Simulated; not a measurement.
## Ionisation potential and electron affinity of MoS2/WS2 (heterobilayer)

Aim: where the band edges of MoS2/WS2 (heterobilayer) lie below the vacuum, level by level.

Main program and level: unnamed code; density functionals and G0W0, plane waves, PAW, Coulomb interaction cut off across the vacuum.

**1. Starting point**

The cell holds 6 atoms: 1 Mo, 4 S and 1 W. Cell: a = 3.119 Å, b = 3.119 Å, c = 41.100 Å, α = 90.0°, β = 90.0°, γ = 120.0°. Regions: layer 1 (MoS2), 3 atoms (1 Mo and 2 S); layer 2 (WS2), 3 atoms (1 W and 2 S). Vacuum lies along c.

As a file:

```cif
data_structure
_symmetry_space_group_name_H-M 'P 1'
_symmetry_Int_Tables_number 1
_cell_length_a 3.1189
_cell_length_b 3.1189
_cell_length_c 41.1000
_cell_angle_alpha 90.000
_cell_angle_beta 90.000
_cell_angle_gamma 120.000
_cell_volume 346.25
loop_
_atom_site_label
_atom_site_type_symbol
_atom_site_fract_x
_atom_site_fract_y
_atom_site_fract_z
_atom_site_occupancy
Mo1 Mo 0.33333 0.66667 0.42893 1
S2 S 0.66667 0.33333 0.46684 1
S3 S 0.66667 0.33333 0.39089 1
W4 W 0.66667 0.33333 0.57083 1
S5 S 0.00000 0.00000 0.60911 1
S6 S 0.00000 0.00000 0.53259 1
```

The structure was relaxed with PBEsol-D3(BJ). The runs that relaxed it are not among those shown. Spin-orbit coupling is left out unless a step names it. The default PAW set here is soft_2. Its files were made with PBE. The Coulomb interaction is cut off across the vacuum.

**2. PBEsol, 9×9×1 mesh**

Levels along a band path, at the cheap level, show where the edges lie and whether the meshes to come will hold them.

This step: DFT, PBEsol, plane waves, PAW.

The input, input.yaml:

```yaml
crystal:
  lattice:
    - [3.1189453554, 0.0, 0.0]
    - [-1.5594726777, 2.7010859108, 0.0]
    - [0.0, 0.0, 41.1]
  atoms:
    - { symbol: Mo, position: [0.3333333333, 0.6666666667, 0.4289280435] }
    - { symbol: S, position: [0.6666666667, 0.3333333333, 0.4668420277] }
    - { symbol: S, position: [0.6666666667, 0.3333333333, 0.3908931614] }
    - { symbol: W, position: [0.6666666667, 0.3333333333, 0.5708338838] }
    - { symbol: S, position: [0.0, 0.0, 0.6091068386] }
    - { symbol: S, position: [0.0, 0.0, 0.5325908099] }
  periodic: [true, true, false]
kpoints:
  mp_grid: { grid: [9, 9, 1] }
  band_path:
    path:
      - [0, 0, 0]
      - [0.5, 0, 0]
      - [0.3333333333333, 0.3333333333333, 0]
      - [0, 0, 0]
    npoints: 10
hamiltonian:
  xc: pbesol
scf:
  occupations: { method: fermi_dirac, width: 0.02 }
  n_extra_bands: 6
output:
  eigenvalues: true
  write_density: true
  write_potential: true
  elf: true
  volumetric_format: npy
```

The run is started by

```
dft run input.yaml --threads 3 --pin off --max-ram 92160MiB --backend cuda --events-out ev --progress --plain --runs-dir out --devices 1 --max-vram 13GiB  # rebuilt from the run's record
```

Numbers of over 12 decimals in the logs are rounded to 6 here.

The program printed:

```text
scf.n_extra_bands = 6 over 26 filled bands (N_el = 52.0): the run solves 32 bands
GPUs: using 1 of 1 available (devices: 1).
Engine: dft, x86_64-unknown-linux-gnu
Pseudopotentials: kind: paw
Pseudopotential: Mo, paw, valence charge 14, recommended cutoff 420 eV (normal), Mo.paw
Pseudopotential: S, paw, valence charge 6, recommended cutoff 420 eV (normal), S.paw
Pseudopotential: W, paw, valence charge 14, recommended cutoff 420 eV (normal), W.paw
Functional definition: PBEsol
  exchange = pbesol_x
  correlation = pbesol_c
device memory: the entry about to start is reckoned to put 3.0 GiB on a device that reports 58.9 GiB free (of which the cap on the GPU budget leaves the run 13.0 GiB)
GPU FFT provider: cuFFT
GPU libraries: cuBLAS 13.8.2, cuFFT 12.4.0, cuSOLVER 12.3.4
Crystal: 6 atoms, lattice volume = 346.249 Å³
Basis set: ecut = 420 eV, 6713 PW (Γ)
Bands: 32, of which v1, the nominal top of the filled ones, is band 26 counted from 1 (25 counted from 0)
Symmetry: 6 space group operations
Space group: P3m1 (ITA 156), of the structure as read, at distance tolerance 7.0e-5 Å
k-points: 12 of 81 (time reversal used)
Non-local potential: Mo, projectors of the file, l = 0: 3, l = 1: 2, l = 2: 2, l = 3: 1
Non-local potential: S, projectors of the file, l = 0: 2, l = 1: 2, l = 2: 2
Non-local potential: W, projectors of the file, l = 0: 3, l = 1: 2, l = 2: 2, l = 3: 1
PAW form: soft (Blöchl's): semilocal exchange-correlation on the pseudo side does not see the compensation charge
PAW frozen core: Mo, regenerated for the run's functional, and the local potential with it (the file was generated under x = pbe(κ = 0.804, μ = 0.219515), c = pbe(β = 0.066725))
PAW frozen core: S, regenerated for the run's functional, and the local potential with it (the file was generated under x = pbe(κ = 0.804, μ = 0.219515), c = pbe(β = 0.066725))
PAW frozen core: W, regenerated for the run's functional, and the local potential with it (the file was generated under x = pbe(κ = 0.804, μ = 0.219515), c = pbe(β = 0.066725))
PAW one-centre angular grid: Mo, 590 points (default); XC on 64 Gauss nodes
PAW one-centre angular grid: S, 110 points (default); XC on 64 Gauss nodes
PAW one-centre angular grid: W, 590 points (default); XC on 64 Gauss nodes
Initial density: superposition of atomic densities (neutral atoms: chi_scale 0, normalization atom), corrected by the library's trained network
Initial wavefunctions: pseudopotential atomic-orbital guess
GPU buffer pool allocated for 165888 grid points (all kernels)
GPU transforms: local potential and band sums: pruned to the plane-wave sphere, on 24×24×288
Functional: x = pbesol(κ = 0.804, μ = 0.123457), c = pbesol(β = 0.046)
SCF iter   1: F=—  HF=-18699.170523 eV  |F-HF|=—  |Δ(HF+E_count)|=         —  Δρ=4.43e-3  dr2=1.30e-1  ethr=1.77e-3  ⟨swp⟩=16.8  Hψ=3216  notcnv=0
preconditioner: auto → Resta (q_TF=auto, 1.989 Å⁻¹)  ε∞=3.1  [insulator: Δε(μ)=1.150 eV  Ē_g=8.222 eV  σ=0.020 eV  W_gap=1.00  n_scr=26 (ndim 8)  ℏωp=12.0 eV  f_vac=0.693  D(μ)=0.00/eV (n_scr^D=0)  ε∞_Penn≈3.1  vacuum switching on, ρ_ref=4.9e-3 e/Å³]
SCF iter   2: F=—  HF=-18699.172283 eV  |F-HF|=—  |Δ(HF+E_count)|=   1.76e-3  Δρ=2.65e-3  dr2=8.32e-2  ethr=2.50e-4  ⟨swp⟩=4.8  Hψ=1049  notcnv=0  defer=24
SCF iter   3: F=—  HF=-18699.164770 eV  |F-HF|=—  |Δ(HF+E_count)|=   7.51e-3  Δρ=1.45e-3  dr2=4.58e-3  ethr=1.60e-4  ⟨swp⟩=3.5  Hψ=657  notcnv=0  defer=26
SCF iter   4: F=—  HF=-18699.167018 eV  |F-HF|=—  |Δ(HF+E_count)|=   2.25e-3  Δρ=7.25e-4  dr2=3.51e-3  ethr=8.81e-6  ⟨swp⟩=4.8  Hψ=1158  notcnv=0
SCF iter   5: F=—  HF=-18699.167249 eV  |F-HF|=—  |Δ(HF+E_count)|=   2.31e-4  Δρ=1.77e-4  dr2=2.56e-4  ethr=6.76e-6  ⟨swp⟩=3.4  Hψ=743  notcnv=0
SCF iter   6: F=—  HF=-18699.167227 eV  |F-HF|=—  |Δ(HF+E_count)|=   2.18e-5  Δρ=8.88e-5  dr2=8.05e-5  ethr=4.92e-7  ⟨swp⟩=3.2  Hψ=815  notcnv=0
SCF iter   7: F=—  HF=-18699.167501 eV  |F-HF|=—  |Δ(HF+E_count)|=   2.74e-4  Δρ=3.85e-5  dr2=1.68e-5  ethr=1.55e-7  ⟨swp⟩=3.1  Hψ=746  notcnv=0
SCF iter   8: F=—  HF=-18699.167502 eV  |F-HF|=—  |Δ(HF+E_count)|=   6.04e-7  Δρ=1.98e-5  dr2=3.25e-6  ethr=3.24e-8  ⟨swp⟩=2.9  Hψ=685  notcnv=0
SCF iter   9: F=—  HF=-18699.167502 eV  |F-HF|=—  |Δ(HF+E_count)|=   1.95e-7  Δρ=9.22e-6  dr2=4.84e-7  ethr=6.26e-9  ⟨swp⟩=3.3  Hψ=782  notcnv=0
SCF iter  10: F=-18699.167502 eV  HF=-18699.167502 eV  |F-HF|=1.33e-8  |Δ(HF+E_count)|=   1.89e-7  Δρ=2.92e-6  dr2=4.66e-8  ethr=1.92e-10  ⟨swp⟩=4.7  Hψ=1675  notcnv=0
SCF 1 converged in 10 iterations: F = -18699.167502 eV  dr2 = 4.66e-8
[...]
device memory: the entry about to start is reckoned to put 3.9 GiB on a device that reports 60.9 GiB free (of which the cap on the GPU budget leaves the run 13.0 GiB)
NSCF: frozen V_eff on 31 k-points
WARN: The output density's exchange-correlation potential varies sharply where the density is thin. Do not read a vacuum level from v_tot or v_xc, or from such a field of the output density. On a cell that repeats whose density bears no net charge and no dipole along the vacuum's axis use v_es (v_loc + v_h of the components); under efield.dipole_correction with no amplitude use v_es + v_field, which holds any externa [...]
SCF converged after 10 iterations
Free energy (F): -18699.167502 eV
Harris-Foulkes:  -18699.167502 eV  (|F-HF|=1.33e-8)
Internal energy: -18699.167502 eV  (E = F + TS)
E sigma→0 (E₀):  -18699.167502 eV
Fermi energy:    -4.609135 eV
--- Per-component energies (eV) ---
  E_band       = -1200.967292
  E_kinetic    = 1326.851394
  E_local      = -196269.791594  (includes V_loc(G=0)·N_el)
  E_nonlocal   = 261.995619
  E_hartree    = 97296.948510
  E_xc         = -835.868463
  E_vxc        = -821.503202  (∫ρ·V_xc dr)
  E_paw        = -13916.625713  (= ΣΔE_a)
  E_vpaw       = -292.363385  (= ΣTr[D̂ρ^β])
  E_aug_tail   = -0.000033  (compensation charges beyond the density's cutoff)
  E_ewald      = 93436.643889
  E_core_change = 0.678889  (= ΣΔE_core)
  E_smearing   = -0.000000  (= −TS)
  E_closure    = -0.000000  (closes the sum)
  Σ components = -18699.167502   (vs F -18699.167502, Δ=0.00e0)
--- Band table (eV; the first three rows and the last of 12) ---
  k-point 0: bands = [... 22 lower, -7.3011, -7.2289, -6.2362, -5.1751, -2.9843, -2.9843, -2.7545, -2.7545, ... 2 higher]
  k-point 1: bands = [... 22 lower, -7.2536, -6.7845, -6.2621, -5.5386, -3.1726, -3.1306, -2.9765, -2.9702, ... 2 higher]
  k-point 2: bands = [... 22 lower, -7.5389, -6.9664, -6.6265, -6.4336, -3.7628, -3.3524, -3.3053, -3.0571, ... 2 higher]
  k-point 11: bands = [... 22 lower, -8.3166, -8.0389, -5.8552, -5.8081, -3.9934, -3.7463, -2.9016, -2.6454, ... 2 higher]
```

Wall time 6.6 s (1 × NVIDIA H100 80GB HBM3 (shared by 6 runs) with 3 threads of AMD EPYC 7R13 (Zen 3), shared host); peak memory 1 GiB.

Reading the cycles: dr2 is the Hartree energy of the density residual (eV), the measure of convergence; HF is the Harris–Foulkes estimate of the energy, which meets the free energy F at convergence.

This step gave:

| Quantity | Value |
| --- | --- |
| filled bands | 26 |
| gap | 1.106 eV |
| valence top at | Γ |
| conduction bottom at | k = (0.167, 0.167, 0.000) |
| least direct gap | 1.815 eV |
| cell height | 41.10 Å |
| thickness between outer atoms | 8.969 Å |
| ionisation potential (top face) | 5.090 eV |
| electron affinity (top face) | 3.985 eV |

The gap is indirect, with the least direct gap 0.71 eV higher.

The planar mean of the electrostatic potential energy by height above the sheet's middle:

```tsv
height above the sheet's middle (Å)	planar mean of the electrostatic potential energy (eV)
-11.0	0.0845
-10.5	0.0846
-10.0	0.0846
-9.5	0.0846
-9.0	0.0845
-8.5	0.0844
-8.0	0.0837
-7.5	0.0801
-7.0	0.0647
-6.5	-0.00853
-6.0	-0.353
-5.5	-2.13
-5.0	-9.41
-4.5	-13.9
-4.0	-13.0
-3.5	-16.2
-3.0	-24.8
-2.5	-19.7
-2.0	-12.4
-1.5	-14.1
-1.0	-11.8
-0.5	-3.74
0.0	-1.44
0.5	-4.11
1.0	-12.2
1.5	-14.3
2.0	-12.7
2.5	-19.7
3.0	-23.8
3.5	-16.3
4.0	-13.3
4.5	-14.1
5.0	-9.55
5.5	-2.29
6.0	-0.520
6.5	-0.177
7.0	-0.104
7.5	-0.0891
8.0	-0.0855
8.5	-0.0848
9.0	-0.0847
9.5	-0.0846
10.0	-0.0845
10.5	-0.0846
11.0	-0.0846
```

**3. HSE06, 9×9×1 mesh**

HSE06 mixes in a quarter of exact exchange at short range. Exchange couples all pairs of k points, which makes a full band path dear, so levels are read on the mesh and at chosen points.

This step: DFT, HSE06, plane waves, PAW.

input.yaml, as its differences from that of step 2:

```diff
@@ -17,11 +17,11 @@
     path:
-      - [0, 0, 0]
-      - [0.5, 0, 0]
-      - [0.3333333333333, 0.3333333333333, 0]
-      - [0, 0, 0]
-    npoints: 10
+      - [0.0, 0.0, 0.0]
+      - [0.5, 0.0, 0.0]
+      - [0.3333333333, 0.3333333333, 0.0]
+      - [0.1666666667, 0.1666666667, 0.0]
+    npoints: 1
 hamiltonian:
-  xc: pbesol
+  xc: hse06
 scf:
-  occupations: { method: fermi_dirac, width: 0.02 }
+  occupations: { method: fixed }
   n_extra_bands: 6
@@ -29,5 +29 @@
   eigenvalues: true
-  write_density: true
-  write_potential: true
-  elf: true
-  volumetric_format: npy
```

The program printed:

```text
[...]
GPUs: using 1 of 1 available (devices: 1).
[...]
davidson cushion auto → on  (no smearing: the cushion is to keep the highest requested band from converging to the state above it; pin scf.eigensolver.cushion to override)
[...]
GPU FFT provider: cuFFT
GPU libraries: cuBLAS 13.8.2, cuFFT 12.4.0, cuSOLVER 12.3.4
Crystal: 6 atoms, lattice volume = 346.249 Å³
Basis set: ecut = 420 eV, 6713 PW (Γ)
Bands: 32, of which v1, the nominal top of the filled ones, is band 26 counted from 1 (25 counted from 0)
[... 1 set-up line left out ...]
[...]
k-points: 12 of 81 (time reversal used)
[...]
GPU buffer pool allocated for 165888 grid points (all kernels)
[...]
SCF iter   1: F=—  HF=-18953.982401 eV  |F-HF|=—  |Δ(HF+E_count)|=         —  Δρ=3.42e-3  dr2=6.61e-2  ethr=1.77e-3  ⟨swp⟩=8.0  Hψ=2031  notcnv=0
[...]
NSCF: frozen V_eff on 4 k-points
hybrid SCF converged: 2 outer / 16 inner (+7 warm-up), last move |dexx| = 1.62e-6 eV, tail = 5.24e-8 eV
Stability not checked: this state was not tested for a lower state beside it, because the functional holds exact exchange (a hybrid, or Hartree-Fock), whose exchange loop this test does not read (fock_operator; see scf.lower_state_search)
Free energy (F): -18959.147680 eV
Frozen-core exchange: fock
[...]
Internal energy: -18959.147680 eV  (E = F + TS)
E sigma→0 (E₀):  -18959.147680 eV
Fermi energy:    -5.551152 eV
[...]
--- Band table (eV; the first three rows and the last of 12) ---
  k-point 0: bands = [... 22 lower, -7.8845, -7.8845, -6.6759, -5.5512, -2.6502, -2.6502, -2.3976, -2.3976, ... 2 higher]
  k-point 1: bands = [... 22 lower, -7.8796, -7.4068, -6.7213, -5.9500, -2.8767, -2.7895, -2.6854, -2.6395, ... 2 higher]
  k-point 2: bands = [... 22 lower, -8.2354, -7.6267, -7.1267, -6.9318, -3.5098, -3.0994, -3.0092, -2.7624, ... 2 higher]
  k-point 11: bands = [... 22 lower, -9.1298, -8.8545, -6.2412, -6.1567, -3.8905, -3.5683, -2.4816, -2.1803, ... 2 higher]
  the weakly bound empty levels are not read free of the cell's end (exact_exchange)
```

Run time: 36 s. Hardware: 1 × NVIDIA H100 80GB HBM3 (shared by 6 runs) with 3 threads; peak memory 1.9 GiB.

This step gave:

```
gap                             : 1.661 eV
valence top at                  : Γ
conduction bottom at            : K
least direct gap                : 2.266 eV
cell height                     : 41.10 Å
thickness between outer atoms   : 8.969 Å
ionisation potential (top face) : 5.473 eV
electron affinity (top face)    : 3.812 eV
exact-exchange fraction         : 0.25
```

The gap stands +0.55 eV against PBEsol, and the conduction bottom moves to (0.333, 0.333, 0.000).

**4. G0W0@PBEsol, 303 bands, 9×9×1 mesh**

Now the one-shot GW correction: screening in the RPA, then the self-energy of the levels asked for.

This step: G0W0 on PBEsol, plane waves, PAW.

input.yaml, as its differences from that of step 3:

```diff
@@ -15,15 +15,11 @@
   mp_grid: { grid: [9, 9, 1] }
-  band_path:
-    path:
-      - [0.0, 0.0, 0.0]
-      - [0.5, 0.0, 0.0]
-      - [0.3333333333, 0.3333333333, 0.0]
-      - [0.1666666667, 0.1666666667, 0.0]
-    npoints: 1
 hamiltonian:
-  xc: hse06
+  xc: pbesol
 scf:
   occupations: { method: fixed }
-  n_extra_bands: 6
-output:
-  eigenvalues: true
+gw:
+  n_empty_bands: 277
+  ecut_chi: 50
+  qp_bands: [v2, c2]
+  qp_kpoints: band_edges
+  screening: { model: contour_deformation }
```

The program printed:

```text
GPUs: using 1 of 1 available (devices: 1).
[...]
GPU FFT provider: cuFFT
GPU libraries: cuBLAS 13.8.2, cuFFT 12.4.0, cuSOLVER 12.3.4
Crystal: 6 atoms, lattice volume = 346.249 Å³
Basis set: ecut = 420 eV, 6713 PW (Γ)
Bands: 32, of which v1, the nominal top of the filled ones, is band 26 counted from 1 (25 counted from 0)
[... 1 set-up line left out ...]
[...]
k-points: 12 of 81 (time reversal used)
[...]
1    28     -3.1301   -13.7785    -3.8058   -18.5090  0.7459    -2.1833    -2.2053  root
[...]
11    25     -5.8546   -19.2863     0.7281   -18.9466  0.7415    -5.4682    -5.4662  root
    11    26     -5.8077   -18.8226     0.7765   -18.2474  0.7570    -5.6069    -5.6064  root
    11    27     -3.9928   -16.1786    -3.4635   -20.6675  0.7392    -2.9430    -2.9675  root
    11    28     -3.7458   -15.8539    -3.3794   -20.1370  0.7583    -2.8261    -2.8421  root
[key lines of the parts left out:]
SCF converged after 11 iterations
Free energy (F): -18699.167502 eV
Fermi energy:    -5.174592 eV
```

Run time: 32 s. Hardware: 1 × NVIDIA H100 80GB HBM3 (shared by 6 runs) with 3 threads; peak memory 1.8 GiB; 54 s of CPU time.

Numbers from this step:

```yaml
bands_summed: 303
plane_waves_in_the_screening_matrix: 269
g0w0_gap_on_the_mesh: 1.743 eV
k_of_the_valence_top: 0, 0, 0
k_of_the_conduction_bottom: 0.1111, 0.2222, 0
starting_gap_on_the_mesh: 1.182 eV
least_direct_g0w0_gap_on_the_computed_points: 2.499 eV
```

The gap on the mesh goes from 1.18 eV to 1.74 eV, a correction of +0.56 eV. Between the two edge states, bare exchange in place of the xc potential would open the gap by 4.93 eV, and correlation takes back 4.38 eV. The start differs from the 1.11 eV found before because this mesh misses an edge.

**5. G0W0@PBEsol, 697 bands, 9×9×1 mesh**

Another rung: the empty bands reach about as high as the screening cutoff, so the two stay in balance.

input.yaml, as its differences from that of step 4:

```diff
@@ -19,5 +19,6 @@
   occupations: { method: fixed }
+  convergence: { dr2_threshold: 1.0e-10 }
 gw:
-  n_empty_bands: 277
-  ecut_chi: 50
+  n_empty_bands: 671
+  ecut_chi: 90.0
   qp_bands: [v2, c2]
```

The program printed:

```text
GPUs: using 1 of 1 available (devices: 1).
[...]
GPU FFT provider: cuFFT
GPU libraries: cuBLAS 13.8.2, cuFFT 12.4.0, cuSOLVER 12.3.4
Crystal: 6 atoms, lattice volume = 346.249 Å³
Basis set: ecut = 420 eV, 6713 PW (Γ)
Bands: 32, of which v1, the nominal top of the filled ones, is band 26 counted from 1 (25 counted from 0)
[... 1 set-up line left out ...]
[...]
k-points: 12 of 81 (time reversal used)
[...]
1    28     -3.1299   -13.7785    -4.1056   -18.5090  0.7395    -2.4958    -2.5050  root
[...]
11    25     -5.8545   -19.2863     0.4333   -18.9466  0.7356    -5.7609    -5.7608  root
    11    26     -5.8075   -18.8226     0.4830   -18.2474  0.7515    -5.8998    -5.8996  root
    11    27     -3.9927   -16.1786    -3.7719   -20.6675  0.7321    -3.2652    -3.2758  root
    11    28     -3.7456   -15.8539    -3.6985   -20.1369  0.7517    -3.1549    -3.1611  root
[key lines of the parts left out:]
SCF converged after 14 iterations
Free energy (F): -18699.167502 eV
Fermi energy:    -5.174414 eV
```

Wall time 80 s (1 × NVIDIA H100 80GB HBM3 (shared by 6 runs) with 3 threads); peak memory 3.2 GiB.

Numbers from this step:

| Item | Value |
| --- | --- |
| bands summed | 697 |
| plane waves in the screening matrix | 717 |
| G0W0 gap on the mesh | 1.803 eV |
| k of the valence top | 0, 0, 0 |
| k of the conduction bottom | 0.1111, 0.2222, 0 |
| starting gap on the mesh | 1.182 eV |
| least direct G0W0 gap on the computed points | 2.485 eV |

Against the run with 9×9×1 mesh, 277 empty bands, screening to 50 eV, the gap moves by +0.06 eV.

**6. Edges on one scale**

Energies in eV below the vacuum level of the top face. Times are wall times on 1 × NVIDIA H100 80GB HBM3 (shared by 6 runs) with 3 threads of AMD EPYC 7R13 (Zen 3), shared host, good to a factor of about two.

```tsv
level	mesh	ionisation potential	electron affinity	difference	time
PBEsol	9×9×1	5.09	3.98	1.11	6.6 s
HSE06	9×9×1	5.47	3.81	1.66	36 s
G0W0@PBEsol, 303 bands	9×9×1	4.83	3.09	1.74	32 s
G0W0@PBEsol, 697 bands	9×9×1	5.16	3.36	1.80	80 s
```

**7. Summary of results**

```yaml
pbesol: IP 5.09 eV, EA 3.98 eV
hse06: IP 5.47 eV, EA 3.81 eV
g0w0_pbesol_697_bands_short_of_the_band_limit: IP 5.16 eV, EA 3.36 eV
estimated_g0w0_limit: IP 5.41 eV, EA 3.56 eV
known_limits: not at the basis limit; coarse mesh for a sheet; no spin-orbit coupling
```

**Reading.** From 303 to 697 bands the ionisation potential grows by +0.33 eV while the gap changes by +0.06 eV. A line in one over the bands estimates limits of 5.41 eV and 3.56 eV. The sheet has a dipole: the vacuum levels of its two faces differ (by 0.17 eV in one of the runs), so the bottom face's values shift. The 9×9×1 mesh misses a band edge: over a band path and the mesh of a run apart the PBEsol gap is 1.11 eV, so the G0W0 gap over the zone may lie about 0.08 eV below its value on the mesh. Absolute G0W0 levels, the valence edge above all, usually converge more slowly with bands than the gap, and all values hold for this one mesh. The mesh in the plane is coarse for a sheet; gap and any exciton binding can still move on denser ones. The many-body steps are scalar-relativistic: spin-orbit coupling is not in them.

[Paths, hosts, dates, memory and timing lines, banners, echoed tables and standing remarks are left out of the program output.]

[Logs are printed without paths, hosts, clocks, repeated set-up lines and the standing remarks that a program may print on its own settings, such as how far it seeks lower states.]

[Runs of the session that timed out or met a known fault of the program may be left out.]

[Cells called generated may have been cut or substituted from an entry of the Crystallography Open Database or the Materials Project.]

[Hosts, paths, dates, database ids (printed as entryN), source tags and the programs' standing remarks are cut or masked in the printed files.]
